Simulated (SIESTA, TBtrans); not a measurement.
# Green-function transport: 9 atomic layers of CdS(001), S-terminated, between Ag(100) leads (relaxed at zero bias, lead layers held)

A study of how the conductance of 9 atomic layers of CdS(001), S-terminated, between Ag(100) leads (relaxed at zero bias, lead layers held) changes with the level of theory. The current runs along the third cell vector; the first and last atoms are layers of the leads.

Method: PBE, numerical atomic orbitals (DZP), PseudoDojo norm-conserving files converted to PSML; other levels are named step by step, in the first sound run; inputs show where later runs differ, in SIESTA 5.4.2 and TBtrans 5.4.2.

## (1) Set-up

The cell holds 35 atoms: 26 Ag, 5 S and 4 Cd. Cell: a = 4.150 Å, b = 4.150 Å, c = 39.974 Å, α = 90.0°, β = 90.0°, γ = 90.0°. Regions: left electrode layer, 8 atoms (8 Ag); scattering region, 19 atoms (10 Ag, 5 S and 4 Cd); right electrode layer, 8 atoms (8 Ag). The structure's axis is c.

## (2) Relaxing the channel

Contact distances set the coupling to the leads, so they are relaxed before any transport step; the lead layers are held so that they stay copies of the electrode cell.

Input file RELAX.fdf:

```
SystemLabel RELAX
NumberOfAtoms 35
NumberOfSpecies 3
%block ChemicalSpeciesLabel
  1 47 Ag
  2 16 S
  3 48 Cd
%endblock ChemicalSpeciesLabel
LatticeConstant 1.0 Ang
%block LatticeVectors
  4.150000 0.000000 0.000000
  0.000000 4.150000 0.000000
  0.000000 0.000000 39.974272
%endblock LatticeVectors
AtomicCoordinatesFormat Ang
%block AtomicCoordinatesAndAtomicSpecies
  0.000000 0.000000 1.037500 1
  2.075000 2.075000 1.037500 1
  2.075000 0.000000 3.112500 1
  0.000000 2.075000 3.112500 1
  0.000000 0.000000 5.187500 1
  2.075000 2.075000 5.187500 1
  2.075000 0.000000 7.262500 1
  0.000000 2.075000 7.262500 1
  0.000000 0.000000 9.337500 1
  2.075000 2.075000 9.337500 1
  2.075000 0.000000 11.412500 1
  0.000000 2.075000 11.412500 1
  0.000000 0.000000 12.945724 2
  2.075000 0.000000 14.446702 3
  2.075000 2.075000 15.947680 2
  0.000000 2.075000 17.448658 3
  0.000000 0.000000 18.949636 2
  2.075000 0.000000 20.450614 3
  2.075000 2.075000 21.951592 2
  0.000000 2.075000 23.452570 3
  0.000000 0.000000 24.953548 2
  2.075000 0.000000 26.486772 1
  0.000000 2.075000 26.486772 1
  0.000000 0.000000 28.561772 1
  2.075000 2.075000 28.561772 1
  2.075000 0.000000 30.636772 1
  0.000000 2.075000 30.636772 1
  0.000000 0.000000 32.711772 1
  2.075000 2.075000 32.711772 1
  2.075000 0.000000 34.786772 1
  0.000000 2.075000 34.786772 1
  0.000000 0.000000 36.861772 1
  2.075000 2.075000 36.861772 1
  2.075000 0.000000 38.936772 1
  0.000000 2.075000 38.936772 1
%endblock AtomicCoordinatesAndAtomicSpecies
XC.Functional GGA
XC.Authors PBE
PAO.BasisSize DZP
PAO.EnergyShift 0.01 Ry
PAO.SplitNorm 0.15
Mesh.Cutoff 200 Ry
ElectronicTemperature 1200 K
Spin non-polarized
MaxSCFIterations 100
SCF.MustConverge false
SCF.DM.Tolerance 0.001
SCF.H.Tolerance 0.01 eV
SCF.Mixer.Method Pulay
SCF.Mixer.Weight 0.1
SCF.Mixer.History 8
WriteMullikenPop 1
%block kgrid.MonkhorstPack
  3 0 0 0.0
  0 3 0 0.0
  0 0 1 0.0
%endblock kgrid.MonkhorstPack
MD.TypeOfRun Broyden
MD.Steps 14
MD.MaxForceTol 0.1 eV/Ang
MD.MaxDispl 0.15 Ang
Geometry.Must.Converge false
WriteForces true
WriteMDXmol true
%block Geometry.Constraints
  atom [1 -- 8]
  atom [28 -- 35]
%endblock Geometry.Constraints
```

Launch:

```sh
OMP_NUM_THREADS=1 mpirun -n 4 siesta RELAX.fdf > relax.out
```

The log of the run:

```text
[set-up: chosen lines alone; mixer, timer, moment and ruler lines and repeats of a warning are left out throughout]
                           *  WELCOME TO SIESTA  *
reinit: Reading from file RELAX.fdf
reinit: System Label: RELAX
Semicore shell(s) with  8 electrons included in the valence for Ag
Semicore shell(s) with  8 electrons included in the valence for Cd
%block PAO.Basis                 # Define Basis set
# WARNING: This information might be incomplete!
Ag                    5                    # Species label, number of l-shells
 n=4   0   1                         # n, l, Nzeta
   2.481
   1.000
 n=5   0   2                         # n, l, Nzeta
   6.899      5.057
   1.000      1.000
 n=4   1   1                         # n, l, Nzeta
   2.799
   1.000
 n=5   1   1                         # n, l, Nzeta
   6.899
   1.000
 n=4   2   2                         # n, l, Nzeta
   4.369      2.859
   1.000      1.000
S                     2                    # Species label, number of l-shells
 n=3   0   2                         # n, l, Nzeta
   4.449      3.085
   1.000      1.000
 n=3   1   2 P   1                   # n, l, Nzeta, Polarization, NzetaPol
   5.501      3.851
   1.000      1.000
Cd                    5                    # Species label, number of l-shells
 n=4   0   1                         # n, l, Nzeta
   2.393
   1.000
 n=5   0   2                         # n, l, Nzeta
   6.588      4.810
   1.000      1.000
 n=4   1   1                         # n, l, Nzeta
   2.689
   1.000
 n=5   1   1                         # n, l, Nzeta
   6.588
   1.000
 n=4   2   2                         # n, l, Nzeta
   3.960      2.575
   1.000      1.000
%endblock PAO.Basis
siesta: System type = bulk
initatomlists: Number of atoms, orbitals, and projectors:     35   635   630
redata: Spin configuration                          = none
redata: Mesh Cutoff                                 =   200.0000 Ry
redata: Max. number of SCF Iter                     =      100
Total number of electrons:   604.000000
siesta: k-grid: Number of k-points = 5
  [ 1 -- 8 ]
  [ 28 -- 35 ]
                        Begin Broyden opt. move =      0
Attempting to read DM from file... Failed...
InitMesh: MESH = 36 x 36 x 360 = 466560
InitMesh: Mesh cutoff (required, used) =   200.000   207.975 Ry
[...]
iscf     Eharris(eV)        E_KS(eV)     FreeEng(eV)     dDmax    Ef(eV) dHmax(eV)
   scf:    1  -129215.728828  -129898.211971  -129898.769124  1.572715 -0.333016 94.836367
   scf:    2   -31470.695075   -98705.458400   -98706.369661  6.114033  0.128076**********
   scf:    3  -127898.326662  -130093.344336  -130093.777190  6.520422 -1.146571 72.242177
   scf:    4  -130119.561790  -130161.385972  -130161.898461  0.140782 -1.132379 21.063947
   scf:    5  -130225.567420  -130211.705306  -130212.192489  0.458462 -1.780954 22.722984
   scf:    6  -130220.983795  -130221.803995  -130222.252677  0.198016 -2.057692 14.612175
   scf:    7  -130224.210163  -130225.053956  -130225.504212  0.022398 -2.076556  5.797217
   scf:    8  -130225.497274  -130225.422164  -130225.875232  0.034942 -2.151090  4.321611
   scf:    9  -130225.861662  -130225.678416  -130226.130723  0.018806 -2.205908  2.961469
   scf:   10  -130225.894522  -130225.813643  -130226.269687  0.019121 -2.244563  2.064720
   scf:   11  -130225.824120  -130225.855085  -130226.314046  0.020419 -2.317512  0.755408
   scf:   12  -130225.901837  -130225.888024  -130226.347397  0.014477 -2.319619  0.209149
[... 71 or more further cycles, with the geometry moves between them ...]
   scf:    2   238134.335966    -7566.952653    -7568.393198  7.322750  1.992236**********
   scf:    3  -130279.414635  -130225.396749  -130225.855159  7.318153 -2.500361  6.518343
   scf:    4  -130224.219192  -130225.127291  -130225.584093  0.005297 -2.496120  7.059356
   scf:    5  -130225.453691  -130225.467982  -130225.923570  0.004726 -2.490628  6.365994
   scf:    6  -130225.486372  -130225.477331  -130225.932923  0.000283 -2.489361  6.340061
   scf:    7  -130226.427030  -130226.107033  -130226.566134  0.011440 -2.431603  2.169819
   scf:    8  -130226.035836  -130226.074309  -130226.532804  0.001711 -2.440464  2.466156
   scf:    9  -130226.197040  -130226.143749  -130226.602973  0.003094 -2.424574  1.560199
   scf:   10  -130226.188343  -130226.168860  -130226.628572  0.001434 -2.416523  1.008012
   scf:   11  -130226.186787  -130226.186390  -130226.646776  0.002922 -2.400744  0.033485
   scf:   12  -130226.186427  -130226.186425  -130226.646842  0.000563 -2.400652  0.022860
   scf:   13  -130226.186371  -130226.186402  -130226.646860  0.000184 -2.400286  0.005644
SCF Convergence by DM+H criterion
max |DM_out - DM_in|         :     0.0001844532
max |H_out - H_in|      (eV) :     0.0056436102
SCF cycle converged after 13 iterations
[...]
siesta: E_KS(eV) =          -130226.1864
[...]
Max    0.060375    constrained
[...]
outcoor: Relaxed atomic coordinates (Ang):
[...]
siesta: Final energy (eV):
siesta:  Band Struct. =  -19003.130152
siesta:       Kinetic =   44726.837963
siesta:       Hartree =  163369.323450
siesta:         Edftu =       0.000000
siesta:       Eso     =       0.000000
siesta:    Ext. field =       0.000000
siesta:         Exch. =  -18375.888807
siesta:         Corr. =   -1076.717403
siesta:     Bulk bias =       0.000000
siesta:   Exch.-corr. =  -19452.606210
siesta:  Ion-electron = -374045.246408
siesta:       Ion-ion =   55175.504804
siesta:       Ekinion =       0.000000
siesta: D3 dispersion =       0.000000
siesta:         Total = -130226.186402
siesta:         Fermi =      -2.400286
[...]
WARNING: BASIS_ENTHALPY and BASIS_HARRIS_ENTHALPY files are deprecated. They will be removed in future releases.
[...]
Job completed
Job completed
```

Wall time 3.8 min (4 MPI ranks of Arm Neoverse V2, shared host); peak memory 1 GiB.

Relaxation path:

| step | energy less that of the first step (eV) |
| --- | --- |
| 1 | 0.0000 |
| 2 | -0.0636 |
| 3 | -0.2228 |
| 4 | -0.2406 |
| 5 | -0.2777 |
| 6 | -0.2808 |

The atoms that moved most (Å):

| atom | dx | dy | dz | length |
| --- | --- | --- | --- | --- |
| Ag23 | 0.000 | 0.000 | 0.151 | 0.151 |
| Ag11 | 0.000 | 0.000 | -0.150 | 0.150 |
| Cd20 | 0.000 | 0.000 | -0.122 | 0.122 |
| Cd14 | 0.000 | 0.000 | 0.120 | 0.120 |
| S13 | 0.000 | 0.000 | 0.119 | 0.119 |
| S21 | 0.000 | 0.000 | -0.118 | 0.118 |
| S19 | 0.000 | 0.000 | -0.071 | 0.071 |
| S15 | 0.000 | 0.000 | 0.071 | 0.071 |

The relaxed structure:

```xyz
35
Lattice="4.1500 0.0000 0.0000 0.0000 4.1500 0.0000 0.0000 0.0000 39.9743" Properties=species:S:1:pos:R:3 pbc="T T T"
Ag    0.0000    0.0000    1.0375
Ag    2.0750    2.0750    1.0375
Ag    2.0750    0.0000    3.1125
Ag    0.0000    2.0750    3.1125
Ag    0.0000    0.0000    5.1875
Ag    2.0750    2.0750    5.1875
Ag    2.0750    0.0000    7.2625
Ag    0.0000    2.0750    7.2625
Ag    0.0000    0.0000    9.2816
Ag    2.0750    2.0750    9.2932
Ag    2.0750    0.0000   11.2623
Ag    0.0000    2.0750   11.4634
S     0.0000    0.0000   13.0644
Cd    2.0750    0.0000   14.5670
S     2.0750    2.0750   16.0184
Cd    0.0000    2.0750   17.4834
S     0.0000    0.0000   18.9494
Cd    2.0750    0.0000   20.4145
S     2.0750    2.0750   21.8806
Cd    0.0000    2.0750   23.3303
S     0.0000    0.0000   24.8356
Ag    2.0750    0.0000   26.4344
Ag    0.0000    2.0750   26.6376
Ag    0.0000    0.0000   28.6280
Ag    2.0750    2.0750   28.6109
Ag    2.0750    0.0000   30.6613
Ag    0.0000    2.0750   30.6594
Ag    0.0000    0.0000   32.7118
Ag    2.0750    2.0750   32.7118
Ag    2.0750    0.0000   34.7868
Ag    0.0000    2.0750   34.7868
Ag    0.0000    0.0000   36.8618
Ag    2.0750    2.0750   36.8618
Ag    2.0750    0.0000   38.9368
Ag    0.0000    2.0750   38.9368
```

Numbers from this step:

```yaml
free_energy: -130226.6469 eV
fermi_energy: -2.400 eV
orbitals: 635
largest_force_component_on_a_free_atom: 0.06037 eV/Å
geometry_steps: 7
```

The path lists 6 of the run's 7 geometries; the energy of the last one is missing from the table. From the first geometry to the last the energy changes by -0.296 eV.

## (3) The electrode

This step: PBE, numerical atomic orbitals (DZP), PseudoDojo norm-conserving files converted to PSML; periodic bulk run (SIESTA 5.4.2).

System of this step: principal layer of the lead. The cell holds 8 atoms: 8 Ag. Its edges and angles: a = 4.150 Å, b = 4.150 Å, c = 8.300 Å, α = 90.0°, β = 90.0°, γ = 90.0°. The structure's axis is c.

First the electrode alone: a periodic run of one principal layer, saved for the self-energies. Its Fermi level is the reference for all that follows.

Input file ELEC.fdf:

```
SystemLabel ELEC
NumberOfAtoms 8
NumberOfSpecies 3
%block ChemicalSpeciesLabel
  1 47 Ag
  2 16 S
  3 48 Cd
%endblock ChemicalSpeciesLabel
LatticeConstant 1.0 Ang
%block LatticeVectors
  4.150000 0.000000 0.000000
  0.000000 4.150000 0.000000
  0.000000 0.000000 8.300000
%endblock LatticeVectors
AtomicCoordinatesFormat Ang
%block AtomicCoordinatesAndAtomicSpecies
  0.000000 0.000000 1.037500 1
  2.075000 2.075000 1.037500 1
  2.075000 0.000000 3.112500 1
  0.000000 2.075000 3.112500 1
  0.000000 0.000000 5.187500 1
  2.075000 2.075000 5.187500 1
  2.075000 0.000000 7.262500 1
  0.000000 2.075000 7.262500 1
%endblock AtomicCoordinatesAndAtomicSpecies
XC.Functional GGA
XC.Authors PBE
PAO.BasisSize DZP
PAO.EnergyShift 0.01 Ry
PAO.SplitNorm 0.15
Mesh.Cutoff 300 Ry
ElectronicTemperature 300 K
Spin non-polarized
MaxSCFIterations 200
SCF.MustConverge true
SCF.DM.Tolerance 0.0001
SCF.H.Tolerance 0.001 eV
SCF.Mixer.Method Pulay
SCF.Mixer.Weight 0.05
SCF.Mixer.History 10
WriteMullikenPop 1
%block kgrid.MonkhorstPack
  6 0 0 0.0
  0 6 0 0.0
  0 0 12 0.0
%endblock kgrid.MonkhorstPack
Diag.ParallelOverK true
TS.HS.Save true
TS.DE.Save true
```

Launch:

```sh
OMP_NUM_THREADS=1 mpirun -n 4 siesta ELEC.fdf > periodic.lead.out
```

The log of the run:

```text
[set-up: chosen lines alone; mixer, timer, moment and ruler lines and repeats of a warning are left out throughout]
                           *  WELCOME TO SIESTA  *
reinit: Reading from file ELEC.fdf
reinit: System Label: ELEC
Semicore shell(s) with  8 electrons included in the valence for Ag
Semicore shell(s) with  8 electrons included in the valence for Cd
%block PAO.Basis                 # Define Basis set
# WARNING: This information might be incomplete!
Ag                    5                    # Species label, number of l-shells
 n=4   0   1                         # n, l, Nzeta
   2.481
   1.000
 n=5   0   2                         # n, l, Nzeta
   6.899      5.057
   1.000      1.000
 n=4   1   1                         # n, l, Nzeta
   2.799
   1.000
 n=5   1   1                         # n, l, Nzeta
   6.899
   1.000
 n=4   2   2                         # n, l, Nzeta
   4.369      2.859
   1.000      1.000
S                     2                    # Species label, number of l-shells
 n=3   0   2                         # n, l, Nzeta
   4.449      3.085
   1.000      1.000
 n=3   1   2 P   1                   # n, l, Nzeta, Polarization, NzetaPol
   5.501      3.851
   1.000      1.000
Cd                    5                    # Species label, number of l-shells
 n=4   0   1                         # n, l, Nzeta
   2.393
   1.000
 n=5   0   2                         # n, l, Nzeta
   6.588      4.810
   1.000      1.000
 n=4   1   1                         # n, l, Nzeta
   2.689
   1.000
 n=5   1   1                         # n, l, Nzeta
   6.588
   1.000
 n=4   2   2                         # n, l, Nzeta
   3.960      2.575
   1.000      1.000
%endblock PAO.Basis
siesta: System type = bulk
initatomlists: Number of atoms, orbitals, and projectors:      8   152   144
redata: Spin configuration                          = none
redata: Mesh Cutoff                                 =   300.0000 Ry
redata: Max. number of SCF Iter                     =      200
Total number of electrons:   152.000000
siesta: k-grid: Number of k-points = 240
Attempting to read DM from file... Failed...
InitMesh: MESH = 48 x 48 x 90 = 207360
InitMesh: Mesh cutoff (required, used) =   300.000   324.961 Ry
[...]
iscf     Eharris(eV)        E_KS(eV)     FreeEng(eV)     dDmax    Ef(eV) dHmax(eV)
   scf:    1   -33626.765966   -33702.367965   -33702.377704  1.337438 -0.231572 13.179161
   scf:    2   -33720.193649   -33711.501987   -33711.512047  0.179377 -0.526206 11.363731
   scf:    3   -33748.043763   -33737.054961   -33737.061455  0.850529 -1.933627  0.555335
   scf:    4   -33736.408120   -33736.864621   -33736.870431  0.087527 -2.103785  1.002022
   scf:    5   -33737.217442   -33737.090571   -33737.097038  0.108393 -2.141066  0.178286
   scf:    6   -33737.091818   -33737.094392   -33737.100808  0.011917 -2.100508  0.074583
   scf:    7   -33737.095800   -33737.095522   -33737.101974  0.007305 -2.106330  0.007786
mix: Pulay -- inversion failed, > SVD [rank/size] 3 / 6
   scf:    8   -33737.095524   -33737.095523   -33737.101975  0.000057 -2.106058  0.007202
   scf:    9   -33737.095532   -33737.095528   -33737.101979  0.000145 -2.106015  0.005878
   scf:   10   -33737.095534   -33737.095531   -33737.101982  0.000119 -2.105980  0.004802
   scf:   11   -33737.095535   -33737.095533   -33737.101983  0.000097 -2.105953  0.003923
   scf:   12   -33737.095536   -33737.095535   -33737.101985  0.000100 -2.105977  0.003268
   scf:   13   -33737.095541   -33737.095539   -33737.101987  0.000335 -2.105829  0.000022
   scf:   14   -33737.095539   -33737.095539   -33737.101987  0.000000 -2.105829  0.000021
SCF Convergence by DM+H criterion
max |DM_out - DM_in|         :     0.0000002941
max |H_out - H_in|      (eV) :     0.0000211428
SCF cycle converged after 14 iterations
[...]
siesta: E_KS(eV) =           -33737.0955
[...]
Max    0.000479    constrained
[...]
siesta: Final energy (eV):
siesta:  Band Struct. =   -4818.943454
siesta:       Kinetic =   11528.622797
siesta:       Hartree =    7948.866836
siesta:         Edftu =       0.000000
siesta:       Eso     =       0.000000
siesta:    Ext. field =       0.000000
siesta:         Exch. =   -4763.548441
siesta:         Corr. =    -275.729129
siesta:     Bulk bias =       0.000000
siesta:   Exch.-corr. =   -5039.277570
siesta:  Ion-electron =  -28027.602796
siesta:       Ion-ion =  -20147.704805
siesta:       Ekinion =       0.000000
siesta: D3 dispersion =       0.000000
siesta:         Total =  -33737.095539
siesta:         Fermi =      -2.105829
[...]
WARNING: BASIS_ENTHALPY and BASIS_HARRIS_ENTHALPY files are deprecated. They will be removed in future releases.
[...]
Mulliken Atomic Populations:
Atom #   charge [q] valence [e]  Species
     1    -0.000000   19.000000  Ag
     2     0.000000   19.000000  Ag
     3    -0.000000   19.000000  Ag
     4     0.000000   19.000000  Ag
     5    -0.000000   19.000000  Ag
     6     0.000000   19.000000  Ag
     7    -0.000000   19.000000  Ag
     8     0.000000   19.000000  Ag
--------------------
 Total     0.000000
[...]
Job completed
Job completed
```

Wall time 22 s (4 MPI ranks); peak memory 0.83 GiB.

This step gave:

- free energy: -33737.1020 eV
- Fermi energy: -2.106 eV
- orbitals: 152
- largest coupling past the next principal layer: 0 eV

SIESTA lists orbital radii in bohr. The longest on the lead's atoms, 6.90 bohr, is 3.65 Å, so two such orbitals overlap up to 7.30 Å; the nearest atoms of layers two apart are 10.58 Å apart. The projectors of the pseudopotentials let the Hamiltonian reach a little farther than the overlap.

A principal layer may touch only the next one. The stored Hamiltonian has no element past the next layer.

(Continued in part 2 of 3.)

[Logs are printed without paths, hosts, clocks, repeated set-up lines and the standing remarks that a program may print on its own settings, such as how far it seeks lower states.]

[Hosts, paths, dates, database ids (printed as entryN), source tags and the programs' standing remarks are cut or masked in the printed files.]

[The hand estimate by Mott's formula is printed only where it lies within 25 % of the full integral.]
